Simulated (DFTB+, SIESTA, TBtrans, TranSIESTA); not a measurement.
**C5 chain between two Li chains (relaxed at zero bias, lead layers held): electron transport**

Aim: how much does the transmission of C5 chain between two Li chains (relaxed at zero bias, lead layers held) hang on the level of theory, and what does each level cost? The current runs along the third cell vector; the first and last atoms are layers of the leads.

Calculated with SIESTA 5.4.2, TranSIESTA 5.4.2, TBtrans 5.4.2, DFTB+ 25.1 and DFTB+ 25.1, with a numpy script; PBE, numerical atomic orbitals (DZP), PseudoDojo norm-conserving files converted to PSML; other levels are named step by step, in the first sound run; inputs show where later runs differ.

## (1) The starting structure

The cell holds 15 atoms: 10 Li and 5 C. Its edges and angles: a = 9.000 Å, b = 9.000 Å, c = 35.637 Å, α = 90.0°, β = 90.0°, γ = 90.0°. Regions: left electrode layer, 3 atoms (3 Li); scattering region, 9 atoms (4 Li and 5 C); right electrode layer, 3 atoms (3 Li). Vacuum lies along a and b. The structure's axis is c.

## (2) Relaxation with the leads held

The cell was put together by a script, and a conductance hangs on how the channel binds, so the channel relaxes first, in a cell of fixed length. The input lists the atoms that are held; the electrode layers are among them, since they must match the electrode run.

Input file RELAX.fdf:

```
SystemLabel RELAX
NumberOfAtoms 15
NumberOfSpecies 2
%block ChemicalSpeciesLabel
  1 3 Li
  2 6 C
%endblock ChemicalSpeciesLabel
LatticeConstant 1.0 Ang
%block LatticeVectors
  9.000000 0.000000 0.000000
  0.000000 9.000000 0.000000
  0.000000 0.000000 35.637400
%endblock LatticeVectors
AtomicCoordinatesFormat Ang
%block AtomicCoordinatesAndAtomicSpecies
  4.500000 4.500000 1.475000 1
  4.500000 4.500000 4.425000 1
  4.500000 4.500000 7.375000 1
  4.500000 4.500000 10.325000 1
  4.500000 4.500000 13.275000 1
  4.500000 4.500000 15.248700 2
  4.500000 4.500000 16.478700 2
  4.500000 4.500000 17.818700 2
  4.500000 4.500000 19.048700 2
  4.500000 4.500000 20.388700 2
  4.500000 4.500000 22.362400 1
  4.500000 4.500000 25.312400 1
  4.500000 4.500000 28.262400 1
  4.500000 4.500000 31.212400 1
  4.500000 4.500000 34.162400 1
%endblock AtomicCoordinatesAndAtomicSpecies
XC.Functional GGA
XC.Authors PBE
PAO.BasisSize DZP
PAO.EnergyShift 0.01 Ry
PAO.SplitNorm 0.15
Mesh.Cutoff 300 Ry
ElectronicTemperature 800 K
Spin non-polarized
MaxSCFIterations 100
SCF.MustConverge false
SCF.DM.Tolerance 0.0002
SCF.H.Tolerance 0.002 eV
SCF.Mixer.Method Pulay
SCF.Mixer.Weight 0.1
SCF.Mixer.History 10
WriteMullikenPop 1
PAO.Polarization.NonPerturbative true
%block kgrid.MonkhorstPack
  1 0 0 0.0
  0 1 0 0.0
  0 0 3 0.0
%endblock kgrid.MonkhorstPack
MD.TypeOfRun Broyden
MD.Steps 40
MD.MaxForceTol 0.05 eV/Ang
MD.MaxDispl 0.15 Ang
Geometry.Must.Converge false
WriteForces true
WriteMDXmol true
%block Geometry.Constraints
  atom [1 -- 3]
  atom [13 -- 15]
%endblock Geometry.Constraints
```

On the command line:

```
> OMP_NUM_THREADS=1 mpirun -n 2 siesta RELAX.fdf > relax.out
```

The program printed:

```text
[set-up: chosen lines alone; mixer, timer, moment and ruler lines and repeats of a warning are left out throughout]
                           *  WELCOME TO SIESTA  *
reinit: Reading from file RELAX.fdf
reinit: System Label: RELAX
Semicore shell(s) with  2 electrons included in the valence for Li
%block PAO.Basis                 # Define Basis set
# WARNING: This information might be incomplete!
Li                    3                    # Species label, number of l-shells
 n=1   0   1                         # n, l, Nzeta
   2.447
   1.000
 n=2   0   2                         # n, l, Nzeta
   8.986      6.783
   1.000      1.000
 n=2   1   1                         # n, l, Nzeta
   8.986
   1.000
C                     3                    # Species label, number of l-shells
 n=2   0   2                         # n, l, Nzeta
   4.484      3.048
   1.000      1.000
 n=2   1   2                         # n, l, Nzeta
   5.436      3.692
   1.000      1.000
 n=3   2   1                         # n, l, Nzeta
   5.436
   1.000
%endblock PAO.Basis
siesta: System type = bulk
initatomlists: Number of atoms, orbitals, and projectors:     15   125   120
redata: Spin configuration                          = none
redata: Mesh Cutoff                                 =   300.0000 Ry
redata: Max. number of SCF Iter                     =      100
Total number of electrons:    50.000000
siesta: k-grid: Number of k-points = 2
  [ 1 -- 3 ]
  [ 13 -- 15 ]
                        Begin Broyden opt. move =      0
Attempting to read DM from file... Failed...
InitMesh: MESH = 96 x 96 x 384 = 3538944
InitMesh: Mesh cutoff (required, used) =   300.000   314.456 Ry
[...]
iscf     Eharris(eV)        E_KS(eV)     FreeEng(eV)     dDmax    Ef(eV) dHmax(eV)
   scf:    1    -2625.363832    -2711.469617    -2711.625333  1.923943 -3.999252 33.244261
   scf:    2    -2589.166039    -2720.709778    -2720.776957  0.408823 -3.837450 23.548108
   scf:    3    -2602.706165    -2723.147747    -2723.337168  0.432195 -4.161163 28.010062
   scf:    4    -2674.698803    -2742.724820    -2742.794850  0.388402 -3.788664 18.431134
   scf:    5    -2747.652541    -2745.415254    -2745.488174  0.035493 -3.743912 16.421483
   scf:    6    -2760.544926    -2755.747301    -2755.998426  0.086662 -3.732335  4.771602
   scf:    7    -2745.491619    -2754.160882    -2754.453837  0.144251 -3.834414  8.043558
   scf:    8    -2724.801071    -2749.175365    -2749.289691  0.197975 -3.577952 12.583614
   scf:    9    -2610.809484    -2719.227280    -2719.384305  0.443981 -3.871552 29.033133
   scf:   10    -2738.140436    -2755.403692    -2755.643471  0.364270 -3.571499  5.427614
   scf:   11    -2736.738450    -2747.730603    -2747.822833  0.079127 -3.441025 14.411603
   scf:   12    -2759.316850    -2756.636258    -2756.909769  0.123366 -3.534430  2.619905
[... 195 or more further cycles, with the geometry moves between them ...]
   scf:    9    -2757.450511    -2757.457871    -2757.749578  0.002966 -3.594601  0.157944
   scf:   10    -2757.460010    -2757.459600    -2757.750809  0.001251 -3.593075  0.007219
   scf:   11    -2757.458406    -2757.459139    -2757.750586  0.000553 -3.593888  0.067902
   scf:   12    -2757.459803    -2757.459603    -2757.750810  0.000564 -3.593148  0.006288
   scf:   13    -2757.459575    -2757.459590    -2757.750812  0.000046 -3.593196  0.000542
SCF Convergence by DM+H criterion
max |DM_out - DM_in|         :     0.0000457943
max |H_out - H_in|      (eV) :     0.0005421159
SCF cycle converged after 13 iterations
[...]
siesta: E_KS(eV) =            -2757.4596
[...]
Max    0.185640    constrained
[...]
Begin Broyden opt. move =     13
[...]
InitMesh: MESH = 96 x 96 x 384 = 3538944
InitMesh: Mesh cutoff (required, used) =   300.000   314.456 Ry
[...]
iscf     Eharris(eV)        E_KS(eV)     FreeEng(eV)     dDmax    Ef(eV) dHmax(eV)
   scf:    1    -2757.473103    -2757.458581    -2757.749177  0.002093 -3.591528  0.183940
   scf:    2    -2744.681788    -2753.226698    -2753.526953  0.066155 -3.685626  8.987105
   scf:    3    -2757.564623    -2757.459834    -2757.751045  0.064541 -3.593300  0.023790
   scf:    4    -2757.459877    -2757.459866    -2757.751074  0.000198 -3.593275  0.016191
   scf:    5    -2757.459933    -2757.459907    -2757.751081  0.000145 -3.593110  0.008395
   scf:    6    -2757.459883    -2757.459895    -2757.751083  0.000038 -3.593137  0.003988
   scf:    7    -2757.459863    -2757.459880    -2757.751084  0.000041 -3.593154  0.001613
SCF Convergence by DM+H criterion
max |DM_out - DM_in|         :     0.0000409839
max |H_out - H_in|      (eV) :     0.0016128334
SCF cycle converged after 7 iterations
[...]
siesta: E_KS(eV) =            -2757.4599
[...]
Max    0.027551    constrained
[...]
outcoor: Relaxed atomic coordinates (Ang):
[...]
siesta: Final energy (eV):
siesta:  Band Struct. =   -1290.883001
siesta:       Kinetic =    1940.910045
siesta:       Hartree =    2264.662271
siesta:         Edftu =       0.000000
siesta:       Eso     =       0.000000
siesta:    Ext. field =       0.000000
siesta:         Exch. =    -679.380216
siesta:         Corr. =     -43.883213
siesta:     Bulk bias =       0.000000
siesta:   Exch.-corr. =    -723.263429
siesta:  Ion-electron =   -6888.216922
siesta:       Ion-ion =     648.448156
siesta:       Ekinion =       0.000000
siesta: D3 dispersion =       0.000000
siesta:         Total =   -2757.459880
siesta:         Fermi =      -3.593154
[...]
WARNING: BASIS_ENTHALPY and BASIS_HARRIS_ENTHALPY files are deprecated. They will be removed in future releases.
[...]
Mulliken Atomic Populations:
Atom #   charge [q] valence [e]  Species
     1    -0.002078    3.002078  Li
     2     0.004872    2.995128  Li
     3    -0.013843    3.013843  Li
     4     0.087670    2.912330  Li
     5     0.114592    2.885408  Li
     6    -0.250738    4.250738  C
     7     0.057403    3.942597  C
     8     0.004324    3.995676  C
     9     0.057101    3.942899  C
    10    -0.251469    4.251469  C
    11     0.118162    2.881838  Li
    12     0.083452    2.916548  Li
    13    -0.012662    3.012662  Li
    14     0.005211    2.994789  Li
    15    -0.001996    3.001996  Li
--------------------
 Total     0.000000
[...]
Job completed
Job completed
```

Run time: 14 min. Hardware: 2 MPI ranks of Intel Xeon Platinum 8259CL at 2.50GHz (Skylake/Cascade Lake), shared host; peak memory 0.92 GiB.

Step by step:

```csv
step,energy less that of the first step (eV)
1,0.0000
2,3.9342
3,-0.4532
4,-0.4830
5,-0.4943
6,-0.4964
7,-0.5004
8,-0.5053
9,-0.5079
10,-0.5074
11,-0.5123
12,-0.5155
13,-0.5203
```

The atoms that moved most (Å):

```csv
atom,dx,dy,dz,length
Li4,0.000,0.000,-0.128,0.128
Li12,0.000,0.000,0.114,0.114
C9,0.000,0.000,0.078,0.078
C6,0.000,0.000,-0.065,0.065
C10,0.000,0.000,0.039,0.039
Li5,0.000,0.000,-0.019,0.019
C8,0.000,0.000,-0.013,0.013
Li11,0.000,0.000,-0.008,0.008
```

Final coordinates:

```xyz
15
Lattice="9.0000 0.0000 0.0000 0.0000 9.0000 0.0000 0.0000 0.0000 35.6374" Properties=species:S:1:pos:R:3
Li    4.5000    4.5000    1.4750
Li    4.5000    4.5000    4.4250
Li    4.5000    4.5000    7.3750
Li    4.5000    4.5000   10.1974
Li    4.5000    4.5000   13.2564
C     4.5000    4.5000   15.1832
C     4.5000    4.5000   16.4840
C     4.5000    4.5000   17.8054
C     4.5000    4.5000   19.1267
C     4.5000    4.5000   20.4275
Li    4.5000    4.5000   22.3543
Li    4.5000    4.5000   25.4266
Li    4.5000    4.5000   28.2624
Li    4.5000    4.5000   31.2124
Li    4.5000    4.5000   34.1624
```

Numbers from this step:

- free energy: -2757.7511 eV
- Fermi energy: -3.593 eV
- orbitals: 125
- largest force component on a free atom: 0.02755 eV/Å
- geometry steps: 14

The path lists 13 of the run's 14 geometries; the energy of the last one is missing from the table. From the first geometry to the last the energy changes by -0.521 eV.

## (3) Bulk run of the lead

This step: PBE, numerical atomic orbitals (DZP), PseudoDojo norm-conserving files converted to PSML; periodic bulk run (SIESTA 5.4.2).

System of this step: principal layer of the lead. The cell holds 3 atoms: 3 Li. Its edges and angles: a = 9.000 Å, b = 9.000 Å, c = 8.850 Å, α = 90.0°, β = 90.0°, γ = 90.0°. Vacuum lies along a and b. The structure's axis is c.

The half-infinite leads enter through self-energies, which come from the Hamiltonian of one bulk principal layer. This run also gives the lead's Fermi level, to which the junction is matched.

Input file ELEC.fdf:

```
SystemLabel ELEC
NumberOfAtoms 3
NumberOfSpecies 2
%block ChemicalSpeciesLabel
  1 3 Li
  2 6 C
%endblock ChemicalSpeciesLabel
LatticeConstant 1.0 Ang
%block LatticeVectors
  9.000000 0.000000 0.000000
  0.000000 9.000000 0.000000
  0.000000 0.000000 8.850000
%endblock LatticeVectors
AtomicCoordinatesFormat Ang
%block AtomicCoordinatesAndAtomicSpecies
  4.500000 4.500000 1.475000 1
  4.500000 4.500000 4.425000 1
  4.500000 4.500000 7.375000 1
%endblock AtomicCoordinatesAndAtomicSpecies
XC.Functional GGA
XC.Authors PBE
PAO.BasisSize DZP
PAO.EnergyShift 0.01 Ry
PAO.SplitNorm 0.15
Mesh.Cutoff 300 Ry
ElectronicTemperature 300 K
Spin non-polarized
MaxSCFIterations 200
SCF.MustConverge true
SCF.DM.Tolerance 0.0001
SCF.H.Tolerance 0.001 eV
SCF.Mixer.Method Pulay
SCF.Mixer.Weight 0.1
SCF.Mixer.History 10
WriteMullikenPop 1
PAO.Polarization.NonPerturbative true
%block kgrid.MonkhorstPack
  1 0 0 0.0
  0 1 0 0.0
  0 0 34 0.0
%endblock kgrid.MonkhorstPack
Diag.ParallelOverK true
TS.HS.Save true
TS.DE.Save true
```

On the command line:

```
> OMP_NUM_THREADS=1 mpirun -n 2 siesta ELEC.fdf > dzp.lead.out
```

The program printed:

```text
[set-up: chosen lines alone; mixer, timer, moment and ruler lines and repeats of a warning are left out throughout]
                           *  WELCOME TO SIESTA  *
reinit: Reading from file ELEC.fdf
reinit: System Label: ELEC
Semicore shell(s) with  2 electrons included in the valence for Li
%block PAO.Basis                 # Define Basis set
# WARNING: This information might be incomplete!
Li                    3                    # Species label, number of l-shells
 n=1   0   1                         # n, l, Nzeta
   2.447
   1.000
 n=2   0   2                         # n, l, Nzeta
   8.986      6.783
   1.000      1.000
 n=2   1   1                         # n, l, Nzeta
   8.986
   1.000
C                     3                    # Species label, number of l-shells
 n=2   0   2                         # n, l, Nzeta
   4.484      3.048
   1.000      1.000
 n=2   1   2                         # n, l, Nzeta
   5.436      3.692
   1.000      1.000
 n=3   2   1                         # n, l, Nzeta
   5.436
   1.000
%endblock PAO.Basis
siesta: System type = bulk
initatomlists: Number of atoms, orbitals, and projectors:      3    18    24
redata: Spin configuration                          = none
redata: Mesh Cutoff                                 =   300.0000 Ry
redata: Max. number of SCF Iter                     =      200
Total number of electrons:     9.000000
siesta: k-grid: Number of k-points = 18
Attempting to read DM from file... Failed...
InitMesh: MESH = 96 x 96 x 96 = 884736
InitMesh: Mesh cutoff (required, used) =   300.000   314.456 Ry
[...]
iscf     Eharris(eV)        E_KS(eV)     FreeEng(eV)     dDmax    Ef(eV) dHmax(eV)
   scf:    1     -584.831377     -584.169948     -584.174345  0.687006 -3.631096  0.325367
   scf:    2     -584.170053     -584.170001     -584.174397  0.000983 -3.605451  0.290753
   scf:    3     -584.170430     -584.170219     -584.174610  0.008578 -3.385105  0.006179
   scf:    4     -584.170216     -584.170217     -584.174611  0.000112 -3.385257  0.001193
   scf:    5     -584.170218     -584.170218     -584.174611  0.000023 -3.384618  0.000297
SCF Convergence by DM+H criterion
max |DM_out - DM_in|         :     0.0000228470
max |H_out - H_in|      (eV) :     0.0002968947
SCF cycle converged after 5 iterations
[...]
siesta: E_KS(eV) =             -584.1702
[...]
Max    0.000000    constrained
[...]
siesta: Final energy (eV):
siesta:  Band Struct. =    -320.157019
siesta:       Kinetic =     422.618646
siesta:       Hartree =     266.096649
siesta:         Edftu =       0.000000
siesta:       Eso     =       0.000000
siesta:    Ext. field =       0.000000
siesta:         Exch. =    -125.861397
siesta:         Corr. =      -6.284397
siesta:     Bulk bias =       0.000000
siesta:   Exch.-corr. =    -132.145794
siesta:  Ion-electron =   -1105.179674
siesta:       Ion-ion =     -35.560045
siesta:       Ekinion =       0.000000
siesta: D3 dispersion =       0.000000
siesta:         Total =    -584.170218
siesta:         Fermi =      -3.384618
[...]
WARNING: BASIS_ENTHALPY and BASIS_HARRIS_ENTHALPY files are deprecated. They will be removed in future releases.
[...]
Mulliken Atomic Populations:
Atom #   charge [q] valence [e]  Species
     1    -0.000000    3.000000  Li
     2     0.000000    3.000000  Li
     3     0.000000    3.000000  Li
--------------------
 Total    -0.000000
[...]
Job completed
Job completed
```

The job ended after 9.3 s (2 MPI ranks; peak memory 0.47 GiB).

Numbers from this step:

| Item | Value |
| --- | --- |
| free energy | -584.1746 eV |
| Fermi energy | -3.385 eV |
| orbitals | 18 |
| largest coupling past the next principal layer | 0 eV |

SIESTA lists orbital radii in bohr. The longest on the lead's atoms, 8.99 bohr, is 4.76 Å, so two such orbitals overlap up to 9.51 Å; the nearest atoms of layers two apart are 11.80 Å apart. The projectors of the pseudopotentials let the Hamiltonian reach a little farther than the overlap.

A principal layer may touch only the next one. The stored Hamiltonian has no element past the next layer.

[end of part 1 of 4]

[Logs are printed without paths, hosts, clocks, repeated set-up lines and the standing remarks that a program may print on its own settings, such as how far it seeks lower states.]

[Hosts, paths, dates, database ids (printed as entryN), source tags and the programs' standing remarks are cut or masked in the printed files.]

[The hand estimate by Mott's formula is printed only where it lies within 25 % of the full integral.]
